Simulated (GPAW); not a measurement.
# 1T-GeI2 monolayer: work function by functional and basis

Aim: the work function of both faces of 1T-GeI2 monolayer, and its spread over functionals and bases. Where a layer proves gapped, the work function hangs on where the smearing puts the Fermi level, and the band edges take its place.

Main program and level: GPAW 26.7.0; GPAW, PAW setups; layer in a repeated cell with vacuum, relaxation of atoms and in-plane cell, in the first sound run; inputs show where later runs differ.

Most raw output is cut from this account.

### 1. Set-up

The cell holds 3 atoms: 2 I and 1 Ge. Its edges and angles: a = 4.330 Å, b = 4.330 Å, c = 17.789 Å, α = 90.0°, β = 90.0°, γ = 120.0°. Vacuum lies along c.

### 2. Relaxing the atoms

The atoms are relaxed first, since the surface dipole, and with it the work function, follows the positions of the outer layers.

File run.py:

```python
import json
import numpy as np
from ase import Atoms
from ase.filters import FrechetCellFilter
from ase.optimize import BFGS
from gpaw import GPAW, PW

slab = Atoms(
    ['I', 'Ge', 'I'],
    positions=[
        [2.16500, 1.24996, 8.00000],
        [0.00000, 0.00000, 8.89443],
        [-0.00000, 2.49993, 9.78885]],
    cell=[[4.33, 0.0, 0.0], [-2.165, 3.74989, 0.0], [0.0, 0.0, 17.7889]],
    pbc=[True, True, True])

slab.calc = GPAW(mode=PW(600), xc='PBE', kpts={'size': (9, 9, 1), 'gamma': True},
                 occupations={'name': 'fermi-dirac', 'width': 0.05}, nbands='200%',
                 convergence={'density': 1e-05}, maxiter=200,
                 symmetry={'tolerance': 1e-3}, txt='slab.txt')
result = {}
# The in-plane cell is free; stress needs a cell that repeats along all three vectors
path = []
opt = BFGS(FrechetCellFilter(slab, mask=[1, 1, 0, 0, 0, 1]), maxstep=0.2)
opt.attach(lambda: path.append((slab.get_potential_energy(), slab.positions.tolist(), slab.get_forces().tolist())))
result['relaxed'] = bool(opt.run(fmax=0.02, steps=45))
result['path'] = path
result['cell'] = slab.cell.tolist()
print('in-plane lattice', slab.cell.cellpar().round(4)[[0, 1, 5]])
energy = slab.get_potential_energy()
fermi = slab.calc.get_fermi_level()
v = slab.calc.get_electrostatic_potential().mean((0, 1)) - fermi
n = slab.calc.get_pseudo_density().mean((0, 1))
L = slab.cell[2, 2]
z = np.arange(len(v)) * L / len(v)
low, high = slab.positions[:, 2].min(), slab.positions[:, 2].max()
below, above = np.interp([low - 5.8, high + 5.8], z, v)
slopes = [np.interp(x, z, np.gradient(v, z)) for x in (low - 5.8, high + 5.8)]
eps = np.array([[slab.calc.get_eigenvalues(k, s) for k in range(len(slab.calc.get_ibz_k_points()))]
                for s in range(slab.calc.get_number_of_spins())]) - fermi
top, bottom = eps[eps < 0].max(), eps[eps > 0].min()
dipole = slab.get_dipole_moment()[2]
print(f'energy {energy:.4f} eV, Fermi level {fermi:.4f} eV, dipole {dipole:.5f} e A')
print(f'potential 5.8 A off the faces, from the Fermi level: lower {below:.4f} eV, upper {above:.4f} eV')
print(f'slope of the potential there: lower {slopes[0]:.5f}, upper {slopes[1]:.5f} eV/A')
print(f'nearest levels on the mesh: {top:.4f} and {bottom:.4f} eV')
print('magnetic moment', round(slab.get_magnetic_moment(), 3))
result.update(energy=energy, fermi=fermi, dipole=dipole, below=below, above=above, slopes=slopes, edges=[top, bottom],
              z=z.tolist(), v=v.tolist(), n=n.tolist(), positions=slab.positions.tolist(),
              forces=slab.get_forces(apply_constraint=False).tolist(), moments=slab.get_magnetic_moments().tolist())
json.dump(result, open('result.json', 'w'))
```

On the command line:

```sh
OMP_NUM_THREADS=1 OPENBLAS_NUM_THREADS=1 python run.py
```

Elapsed: 5.7 min, on 1 thread of INTEL XEON PLATINUM 8581C at 2.10GHz (Emerald Rapids), shared host; peak memory 0.43 GiB.

This step gave:

```yaml
dipole_along_the_normal: 8.63e-5 e·Å
levels_nearest_the_fermi_level_on_the_mesh: -1.083, 1.026 eV from the Fermi level
```

The electrostatic potential energy of an electron (without an applied field's), less the Fermi level, planar mean by z:

```
z (Å)  electrostatic potential energy of an electron (without an applied field's), less the Fermi level, planar mean (eV)
  0.0                                                                                                                4.89
  0.5                                                                                                                4.89
  1.0                                                                                                                4.89
  1.5                                                                                                                4.89
  2.0                                                                                                                4.89
  2.5                                                                                                                4.89
  3.0                                                                                                                4.89
  3.5                                                                                                                4.89
  4.0                                                                                                                4.89
  4.5                                                                                                                4.87
  5.0                                                                                                                4.80
  5.5                                                                                                                4.51
  6.0                                                                                                                3.23
  6.5                                                                                                               -1.81
  7.0                                                                                                               -12.1
  7.5                                                                                                               -8.88
  8.0                                                                                                               -1.86
  8.5                                                                                                               -4.64
  9.0                                                                                                               -8.31
  9.5                                                                                                               -2.34
 10.0                                                                                                               -3.66
 10.5                                                                                                               -12.6
 11.0                                                                                                               -7.89
 11.5                                                                                                                1.10
 12.0                                                                                                                4.00
 12.5                                                                                                                4.69
 13.0                                                                                                                4.85
 13.5                                                                                                                4.88
 14.0                                                                                                                4.89
 14.5                                                                                                                4.89
 15.0                                                                                                                4.89
 15.5                                                                                                                4.89
 16.0                                                                                                                4.89
 16.5                                                                                                                4.89
 17.0                                                                                                                4.89
 17.5                                                                                                                4.89
```

The pseudo valence density, planar mean oscillates, so the rows of the table below give means over windows of 1.02 Å about each position, cut where the curve ends. Its maxima inside the range that stand out by 2 % of the span (Å: e/Å³): 6.6: 0.238, 7.6: 0.273, 10.2: 0.273, 11.2: 0.238. Its minima: 7.1: 0.119, 8.8: 0.0325, 10.7: 0.119.

Pseudo valence density, planar mean against z; means over each step:

z (Å), pseudo valence density, planar mean (e/Å³) and a bar:
```
     2.55      0.000 
     3.57      0.000 
     4.59      0.002 
     5.61      0.036 #####
     6.63      0.181 ########################
     7.65      0.223 #############################
     8.67      0.131 #################
     9.69      0.228 ##############################
    10.71      0.190 #########################
    11.73      0.104 ##############
    12.75      0.007 #
    13.77      0.000 
    14.79      0.000
```

The relaxation lowered the energy of the cell by 3.90 eV (energies extrapolated to zero smearing; the optimiser's log prints free energies). The largest force left on a free atom is 0.0010 eV/Å.

### 3. Plane waves, PBE

The work function is the vacuum plateau of the electrostatic potential less the Fermi level; a dipole layer lets the two faces have plateaus of their own.

This step: GPAW, PAW setups; slab in vacuum (GPAW 26.7.0).

The cell differs from the one that the last finished run ended in (c 17.789 → 19.488 Å).

run.py: that of step 2 with these lines changed.

```diff
@@ -3,4 +3,2 @@
 from ase import Atoms
-from ase.filters import FrechetCellFilter
-from ase.optimize import BFGS
 from gpaw import GPAW, PW
@@ -10,21 +8,14 @@
     positions=[
-        [2.16500, 1.24996, 8.00000],
-        [0.00000, 0.00000, 8.89443],
-        [-0.00000, 2.49993, 9.78885]],
-    cell=[[4.33, 0.0, 0.0], [-2.165, 3.74989, 0.0], [0.0, 0.0, 17.7889]],
-    pbc=[True, True, True])
+        [2.14986, 1.24122, 8.00000],
+        [-0.00000, -0.00000, 9.74427],
+        [0.00000, 2.48245, 11.48852]],
+    cell=[[4.29972, 0.0, 0.0], [-2.14986, 3.72367, 0.0], [0.0, 0.0, 19.4885]],
+    pbc=[True, True, False])
 
-slab.calc = GPAW(mode=PW(600), xc='PBE', kpts={'size': (9, 9, 1), 'gamma': True},
+slab.calc = GPAW(mode=PW(400), xc='PBE', kpts={'size': (9, 9, 1), 'gamma': True},
                  occupations={'name': 'fermi-dirac', 'width': 0.05}, nbands='200%',
                  convergence={'density': 1e-05}, maxiter=200,
+                 poissonsolver={'dipolelayer': 'xy'},
                  symmetry={'tolerance': 1e-3}, txt='slab.txt')
 result = {}
-# The in-plane cell is free; stress needs a cell that repeats along all three vectors
-path = []
-opt = BFGS(FrechetCellFilter(slab, mask=[1, 1, 0, 0, 0, 1]), maxstep=0.2)
-opt.attach(lambda: path.append((slab.get_potential_energy(), slab.positions.tolist(), slab.get_forces().tolist())))
-result['relaxed'] = bool(opt.run(fmax=0.02, steps=45))
-result['path'] = path
-result['cell'] = slab.cell.tolist()
-print('in-plane lattice', slab.cell.cellpar().round(4)[[0, 1, 5]])
 energy = slab.get_potential_energy()
```

It took 12 s on 1 thread; peak memory 0.21 GiB.

Numbers from this step:

```yaml
dipole_along_the_normal: 0.001103 e·Å
levels_nearest_the_fermi_level_on_the_mesh: -1.124, 0.9855 eV from the Fermi level
upper_work_function: 4.849 eV
lower_work_function: 4.853 eV
upper_ionisation_energy: 5.973 eV
```

Table of electrostatic potential energy of an electron (without an applied field's), less the Fermi level, planar mean by z:

z (Å), electrostatic potential energy of an electron (without an applied field's), less the Fermi level, planar mean (eV) and a bar from the least value:
```
      0.0        4.9 ##############################
      0.5        4.9 ##############################
      1.0        4.9 ##############################
      1.5        4.9 ##############################
      2.0        4.9 ##############################
      2.5        4.9 ##############################
      3.0        4.9 ##############################
      3.5        4.9 ##############################
      4.0        4.9 ##############################
      4.5        4.9 ##############################
      5.0        4.8 ##############################
      5.5        4.8 ##############################
      6.0        4.7 ##############################
      6.5        4.3 #############################
      7.0        2.3 ##########################
      7.5       -4.8 ##############
      8.0      -13.4 
      8.5       -6.0 ############
      9.0       -1.7 ###################
      9.5       -6.8 ###########
     10.0       -6.6 ###########
     10.5       -1.7 ###################
     11.0       -6.2 ############
     11.5      -13.3 
     12.0       -4.5 ###############
     12.5        2.3 ##########################
     13.0        4.3 #############################
     13.5        4.7 ##############################
     14.0        4.8 ##############################
     14.5        4.8 ##############################
     15.0        4.8 ##############################
     15.5        4.8 ##############################
     16.0        4.8 ##############################
     16.5        4.8 ##############################
     17.0        4.8 ##############################
     17.5        4.8 ##############################
     18.0        4.8 ##############################
     18.5        4.8 ##############################
     19.0        4.8 ##############################
```

The pseudo valence density, planar mean oscillates, so the rows of the table below give means over windows of 0.87 Å about each position, cut where the curve ends. Its maxima inside the range that stand out by 2 % of the span (Å: e/Å³): 7.58: 0.237, 8.45: 0.269, 11.04: 0.269, 11.91: 0.237. Its minima: 8.01: 0.119, 9.74: 0.0155, 11.48: 0.119.

The pseudo valence density, planar mean by z; means over each step:

```
z (Å)  pseudo valence density, planar mean (e/Å³)
 3.91                                      1.8e-5
 4.78                                      2.4e-4
 5.65                                     0.00324
 6.52                                      0.0401
 7.39                                       0.186
 8.26                                       0.203
 9.13                                       0.202
10.00                                       0.131
10.87                                       0.239
11.74                                       0.184
12.61                                      0.0948
13.48                                     0.00918
14.35                                      6.9e-4
15.22                                      5.3e-5
16.09                                      4.0e-6
```

The layer is gapped, so the Fermi level lies somewhere inside the gap, set by smearing and numerics, and these work functions are no property of the material; the band edges below the vacuum level are. The potential is flat to 1.1e-4 eV/Å where it is read, so the vacuum is wide enough.

### 4. Self-consistent run: xc = "RPBE"

The same geometry under RPBE, to see how far the functional moves the levels against the vacuum.

run.py: that of step 3 with these lines changed.

```diff
@@ -14,3 +14,3 @@
 
-slab.calc = GPAW(mode=PW(400), xc='PBE', kpts={'size': (9, 9, 1), 'gamma': True},
+slab.calc = GPAW(mode=PW(400), xc='RPBE', kpts={'size': (9, 9, 1), 'gamma': True},
                  occupations={'name': 'fermi-dirac', 'width': 0.05}, nbands='200%',
```

It took 12 s on 1 thread; peak memory 0.21 GiB.

This step gave:

```yaml
dipole_along_the_normal: 0.001099 e·Å
levels_nearest_the_fermi_level_on_the_mesh: -1.178, 0.9971 eV from the Fermi level
upper_work_function: 4.704 eV
lower_work_function: 4.708 eV
upper_ionisation_energy: 5.882 eV
```

Table of electrostatic potential energy of an electron (without an applied field's), less the Fermi level, planar mean by z:

```
z (Å)  electrostatic potential energy of an electron (without an applied field's), less the Fermi level, planar mean (eV)
    0                                                                                                                4.71
    1                                                                                                                4.71
    2                                                                                                                4.71
    3                                                                                                                4.71
    4                                                                                                                4.71
    5                                                                                                                4.70
    6                                                                                                                4.57
    7                                                                                                                2.12
    8                                                                                                               -13.5
    9                                                                                                               -1.91
   10                                                                                                               -6.83
   11                                                                                                               -6.33
   12                                                                                                               -4.69
   13                                                                                                                4.12
   14                                                                                                                4.67
   15                                                                                                                4.70
   16                                                                                                                4.70
   17                                                                                                                4.70
   18                                                                                                                4.70
   19                                                                                                                4.70
```

The pseudo valence density, planar mean oscillates, so the rows of the table below give means over windows of 0.87 Å about each position, cut where the curve ends. Its maxima inside the range that stand out by 2 % of the span (Å: e/Å³): 7.58: 0.237, 8.45: 0.269, 11.04: 0.269, 11.91: 0.237. Its minima: 8.01: 0.119, 9.74: 0.0156, 11.48: 0.119.

Table of pseudo valence density, planar mean by z; means over each step:

```
z (Å)  pseudo valence density, planar mean (e/Å³)
 3.91                                      2.0e-5
 4.78                                      2.6e-4
 5.65                                     0.00325
 6.52                                      0.0401
 7.39                                       0.186
 8.26                                       0.203
 9.13                                       0.202
10.00                                       0.131
10.87                                       0.239
11.74                                       0.184
12.61                                      0.0949
13.48                                     0.00914
14.35                                      7.2e-4
15.22                                      5.7e-5
16.09                                      4.4e-6
```

Force by atom:

```
atom  x (eV/Å)  y (eV/Å)  z (eV/Å)   size
  I1     0.000     0.000    -0.151  0.151
 Ge2     0.000     0.000     0.000  0.000
  I3     0.000     0.000     0.151  0.151
```

The highest filled level lies 1.18 eV under the Fermi level, so the ionisation energy from the upper face is 4.704 + 1.18 = 5.882 eV, against 5.973 eV in the base run.

(Continued in part 2 of 2.)

[Logs are printed without paths, hosts, clocks, repeated set-up lines and the standing remarks that a program may print on its own settings, such as how far it seeks lower states.]

[Hosts, paths, dates, database ids (printed as entryN), source tags and the programs' standing remarks are cut or masked in the printed files.]
